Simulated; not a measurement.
# Simulated STM of Pb(110) with every second atom of each close-packed row removed, part 3 of 3

Aim: Tersoff-Hamann images and vacuum spectra of Pb(110) with every second atom of each close-packed row removed.

Plane-wave DFT, PBE, built-in PAW (the session's first sound run).

So far, work function, upper face (eV): step 2 (relaxing the slab) 3.72; step 3 (images and spectra) 3.70.

## (4) A changed input

Level of this step: plane-wave DFT, PBE, built-in PAW; Tersoff-Hamann images.

A run with a changed input: it repeats the earlier run that gave the images with kpoints.mp_grid.grid from [12, 10, 1] to [3, 2, 1]; its output block differs too.

Contents of input.yaml:

```yaml
crystal:
  lattice:
    - [4.95, 0.0, 0.0]
    - [0.0, 7.0003571337, 0.0]
    - [0.0, 0.0, 24.0003571337]
  atoms:
    - { symbol: Pb, position: [0.0, 0.0, 0.3541613965] }
    - { symbol: Pb, position: [0.0, 0.5, 0.3541613965] }
    - { symbol: Pb, position: [0.5, 0.25, 0.4270806983] }
    - { symbol: Pb, position: [0.5, 0.75, 0.4270806983] }
    - { symbol: Pb, position: [0.0, 0.0, 0.4999224141] }
    - { symbol: Pb, position: [0.0, 0.5, 0.5000377561] }
    - { symbol: Pb, position: [0.5, 0.2471062344, 0.5748342656] }
    - { symbol: Pb, position: [0.5, 0.7528937656, 0.5748342656] }
    - { symbol: Pb, position: [0.0, 0.0, 0.6353700967] }
kpoints:
  mp_grid: { grid: [3, 2, 1] }
hamiltonian:
  xc: pbe
scf:
  occupations: { method: fermi_dirac, width: 0.05 }
  convergence: { dr2_threshold: 1.0e-09 }
  n_extra_bands: 20
efield:
  axis: 3
  dipole_correction: true
  ramp_position: 0.97
  ramp_width: 0.06
output:
  band_densities: [{ e_range: [-1.0, 0] }, { e_range: [0, 1.0] }]
  write_potential: true
  write_density: true
  volumetric_format: npy
```

Launch:

```bash
> dft run input.yaml --threads 4 --pin off --max-ram 6144MiB --backend cpu --events-out ev --progress --plain --runs-dir out
```

Numbers of over 12 decimals in the logs are rounded to 6 here.

Log:

```text
[...]
Crystal: 9 atoms, lattice volume = 831.655 Å³
Basis set: ecut = 420 eV, 16259 PW (Γ)
Bands: 83, of which v1, the nominal top of the filled ones, is band 63 counted from 1 (62 counted from 0)
Symmetry: 4 space group operations
[...]
k-points: 4 of 6
[...]
SCF iter   1: F=—  HF=-107155.674093 eV  |F-HF|=—  |Δ(HF+E_count)|=         —  Δρ=2.29e-3  dr2=3.78e-1  ethr=1.77e-3  p=-0.006 e·Å  D=-1.32e-3 V/Å  ΔV_dip=0.03 eV  dr2_dipole=1.23e-1  V_vac-E_F(+/−)=3.53/3.50 eV  ⟨swp⟩=6.8  Hψ=1382  notcnv=0  defer=13
[...]
SCF iter  11: F=-107155.640197 eV  HF=-107155.640197 eV  |F-HF|=2.91e-10  |Δ(HF+E_count)|=   2.49e-9  Δρ=1.62e-7  dr2=6.22e-10  ethr=1.00e-12  p=-0.026 e·Å  D=-5.59e-3 V/Å  ΔV_dip=0.13 eV  dr2_dipole=5.70e-11  V_vac-E_F(+/−)=3.67/3.53 eV  ⟨swp⟩=14.0  Hψ=1451  notcnv=0
SCF 1 converged in 11 iterations: F = -107155.640197 eV  dr2 = 6.22e-10
[...]
SCF converged after 11 iterations
Free energy (F): -107155.640197 eV
[...]
Internal energy: -107155.569844 eV  (E = F + TS)
E sigma→0 (E₀):  -107155.605020 eV
Entropy (-TS):   -0.070353 eV (-7.817 meV/atom)
Fermi energy:    1.199540 eV
Dipole field:    D = -0.005599 V/Å  (p = -0.025731 e·Å, saw-weighted, corrected)
Work function:   Φ+ = 3.6674 eV   Φ− = 3.5330 eV
[...]
--- Band table (eV) ---
  k-point 0: bands = [... 59 lower, -0.0595, -0.0132, 0.4830, 1.3174, 1.6254, 1.8586, 2.0862, 2.1854, ... 16 higher]
  k-point 1: bands = [... 59 lower, 0.1915, 0.4275, 0.5076, 0.8324, 1.2183, 1.5223, 1.7808, 2.2793, ... 16 higher]
  k-point 2: bands = [... 59 lower, -1.0326, 0.3063, 0.3094, 0.7554, 1.1525, 1.9782, 2.1766, 2.6646, ... 16 higher]
  k-point 3: bands = [... 59 lower, -0.3849, 0.6675, 0.7888, 1.2097, 1.3262, 1.4551, 1.4658, 1.8567, ... 16 higher]
--- Band densities, each state counted as filled ---
  window                                       electrons  max residual (eV)  cut levels
  e_range: [-1, 0]                              5.333333             4.4e-6           0
  e_range: [0, 1]                               7.333333             4.8e-4           0
```

It took 3.6 s on 4 threads of AMD EPYC 9R45, shared host; peak memory 1.4 GiB.

| quantity | this run | earlier run | difference |
| --- | --- | --- | --- |
| work function, upper face (eV) | 3.667 | 3.699 | -0.032 |
| work function, lower face (eV) | 3.533 | 3.564 | -0.031 |
| dipole along the normal (e·Å) | -0.02573 | -0.02592 | 1.9e-4 |
| decay constant at -1 V (Å⁻¹) | 1.151 | 1.116 | 0.034 |
| decay constant at +1 V (Å⁻¹) | 0.9919 | 0.9846 | 0.0074 |

What moves beyond 0.01 in its unit (for the dipole 0.5 % and 5e-5 e·Å): decay constant at -1 V (+0.0344 Å⁻¹), work function, upper face (-0.0317 eV), work function, lower face (-0.0307 eV) and dipole along the normal (+0.000188 e·Å).

The change shows in the results, which are not taken further.

## (5) A changed input: magnetization = {"spin_polarized": true}

This step: plane-wave DFT, PBE, built-in PAW; Tersoff-Hamann images, but for the change named below.

Another changed input: it repeats the earlier run that gave the images with magnetization to spin_polarized: true; its output block differs too.

input.yaml: that of step 4 with these lines changed.

```diff
@@ -16,3 +16,3 @@
 kpoints:
-  mp_grid: { grid: [3, 2, 1] }
+  mp_grid: { grid: [12, 10, 1] }
 hamiltonian:
@@ -33 +33,3 @@
   volumetric_format: npy
+magnetization:
+  spin_polarized: true
```

Log:

```text
[...]
Crystal: 9 atoms, lattice volume = 831.655 Å³
Basis set: ecut = 420 eV, 16259 PW (Γ)
Bands: 83, of which v1, the nominal top of the filled ones, is band 63 counted from 1 (62 counted from 0)
Symmetry: 4 space group operations
[...]
k-points: 42 of 120
[...]
SCF iter   1: F=—  HF=-107156.402125 eV  |F-HF|=—  |Δ(HF+E_count)|=         —  Δρ=3.07e-3 (↑3.07e-3 ↓3.07e-3)  dr2=2.39e0  dr2_m=0.00e0  M=0.000 μB ∫|m|=0.000 μB  β_m=0.30  ethr=1.83e-3  p=-0.000 e·Å  D=-3.92e-8 V/Å  ΔV_dip=0.00 eV  dr2_dipole=4.38e-2  V_vac-E_F(+/−)=4.73/4.73 eV  ⟨swp⟩=3.5  Hψ=19301  notcnv=0
[...]
spin=Collinear: LDOS preconditioning applied to the charge; magnetization (m = ρ↑ − ρ↓) channel mixes plain (no charge-response kernel on spin).
SCF iter   2: F=—  HF=-107156.180579 eV  |F-HF|=—  |Δ(HF+E_count)|=   2.22e-1  Δρ=2.20e-3 (↑2.20e-3 ↓2.20e-3)  dr2=1.17e0  dr2_m=0.00e0  M=0.000 μB ∫|m|=0.000 μB  β_m=0.63  ethr=1.83e-3  p=0.004 e·Å  D=8.00e-4 V/Å  ΔV_dip=-0.02 eV  dr2_dipole=3.83e-2  V_vac-E_F(+/−)=4.44/4.45 eV  ⟨swp⟩=2.8  Hψ=4656  notcnv=0  defer=19
density mixer auto → msr1: a metal under ldos (density of states about μ 0.55 of a free-electron gas's, 112 screened modes)
SCF iter   3: F=—  HF=-107149.551037 eV  |F-HF|=—  |Δ(HF+E_count)|=    6.63e0  Δρ=8.79e-3 (↑8.79e-3 ↓8.77e-3)  dr2=2.53e-1  dr2_m=5.71e-1  M=8.540 μB ∫|m|=8.540 μB  ethr=9.32e-4  p=-0.007 e·Å  D=-1.58e-3 V/Å  ΔV_dip=0.04 eV  dr2_dipole=2.89e-2  V_vac-E_F(+/−)=3.82/3.78 eV  ⟨swp⟩=3.7  Hψ=5522  notcnv=0  defer=210
[...]
SCF iter  15: F=-107156.005523 eV  HF=-107156.005523 eV  |F-HF|=7.28e-11  |Δ(HF+E_count)|=  4.37e-10  Δρ=4.51e-8 (↑4.51e-8 ↓4.51e-8)  dr2=1.19e-10  dr2_m=0.00e0  M=0.000 μB ∫|m|=0.000 μB  ethr=1.00e-12  p=-0.026 e·Å  D=-5.64e-3 V/Å  ΔV_dip=0.14 eV  dr2_dipole=2.49e-12  V_vac-E_F(+/−)=3.70/3.56 eV  ⟨swp⟩=13.6  Hψ=15737  notcnv=0
SCF 1 converged in 15 iterations: F = -107156.005523 eV  dr2 = 1.19e-10
[...]
SCF converged after 15 iterations
Magnetization: 0.0000 μB (63.0000 up, 63.0000 down)
Absolute magnetization: 0.0000 μB (∫|ρ↑−ρ↓|)
[...]
Per-site moments (μB) at R_I (Å): [(0.0, 1.443056), (0.0, 1.443824), (0.0, 1.443440), (0.0, 1.443440), (0.0, 1.340952), (0.0, 1.443824), (0.0, 1.382263), (0.0, 1.382263), (0.0, 1.340952)]
Free energy (F): -107156.005523 eV
[...]
Internal energy: -107155.952832 eV  (E = F + TS)
E sigma→0 (E₀):  -107155.979178 eV
Entropy (-TS):   -0.052691 eV (-5.855 meV/atom)
Fermi energy:    1.150120 eV
Dipole field:    D = -0.005641 V/Å  (p = -0.025926 e·Å, saw-weighted, corrected)
Work function:   Φ+ = 3.6991 eV   Φ− = 3.5637 eV
[...]
--- Band table (eV; the first three rows and the last of 84) ---
  k-point 0 ↑: bands = [... 59 lower, -0.0348, 0.0004, 0.4947, 1.3345, 1.6548, 1.8700, 2.1217, 2.2161, ... 16 higher]
  k-point 1 ↑: bands = [... 59 lower, -0.0098, 0.4397, 0.5063, 1.2850, 1.4571, 1.7455, 2.0074, 2.4653, ... 16 higher]
  k-point 2 ↑: bands = [... 59 lower, 0.0559, 0.5252, 0.9226, 0.9657, 1.3172, 1.8857, 1.9209, 2.4443, ... 16 higher]
  k-point 41 ↓: bands = [... 59 lower, 0.2416, 0.3045, 0.3163, 0.4572, 1.3857, 1.6451, 1.8979, 2.0602, ... 16 higher]
--- Band densities, each state counted as filled ---
  window                                       electrons  max residual (eV)  cut levels
  e_range: [-1, 0]                   2.750000 + 2.750000             3.9e-6           0
  e_range: [0, 1]                    2.816667 + 2.816667             4.2e-4           0
```

It took 51 s on 4 threads; peak memory 5.6 GiB; 3.3 min of CPU time.

This step gave:

- dipole along the normal: -0.02593 e·Å

| quantity | this run | earlier run | difference |
| --- | --- | --- | --- |
| work function, upper face (eV) | 3.699 | 3.699 | 1.6e-5 |
| work function, lower face (eV) | 3.564 | 3.564 | -2.3e-5 |
| dipole along the normal (e·Å) | -0.02593 | -0.02592 | -7.4e-6 |
| decay constant at -1 V (Å⁻¹) | 1.116 | 1.116 | -1.4e-6 |
| decay constant at +1 V (Å⁻¹) | 0.9846 | 0.9846 | 8.5e-6 |

Nothing in the table moves by 0.01 in its unit (for the dipole 0.5 % and 5e-5 e·Å). The run took 15 SCF cycles against 10.

## (6) What came out

| Property | Result |
| --- | --- |
| work function | 3.70 eV |
| filled states, sample bias -0.3 V, setpoint the mean density at 4 Å | corrugation 0.90 Å, highest over Pb |
| filled states, sample bias -1 V, setpoint the mean density at 4 Å | corrugation 1.1 Å, highest over Pb |
| filled states, sample bias -2 V, setpoint the mean density at 4 Å | corrugation 1.1 Å, highest over Pb |
| empty states, sample bias +0.3 V, setpoint the mean density at 4 Å | corrugation 0.89 Å, highest over Pb |
| empty states, sample bias +1 V, setpoint the mean density at 4 Å | corrugation 1.1 Å, highest over Pb |
| empty states, sample bias +2 V, setpoint the mean density at 4 Å | corrugation 1.4 Å, highest over Pb |

What this shows: The bright spots lie over Pb in the filled states and over Pb in the empty states, with corrugations from 0.89 to 1.4 Å. Between 3 and 5 Å the density falls as exp(−2κz) with κ from 0.83 to 1.14 Å⁻¹, so the current drops by a factor of 5.3 to 9.8 per ångström. The Tersoff-Hamann model takes an s-wave tip and leaves out forces between tip and sample. Images nearer than 3 Å are at the edge of what it can describe. The in-plane cell was held at the value typed in, not relaxed. Spin-orbit coupling is left out, which matters for the bands of elements this heavy.

[Logs are printed without paths, hosts, clocks, repeated set-up lines and the standing remarks that a program may print on its own settings, such as how far it seeks lower states.]

[Hosts, paths, dates, database ids (printed as entryN), source tags and the programs' standing remarks are cut or masked in the printed files.]
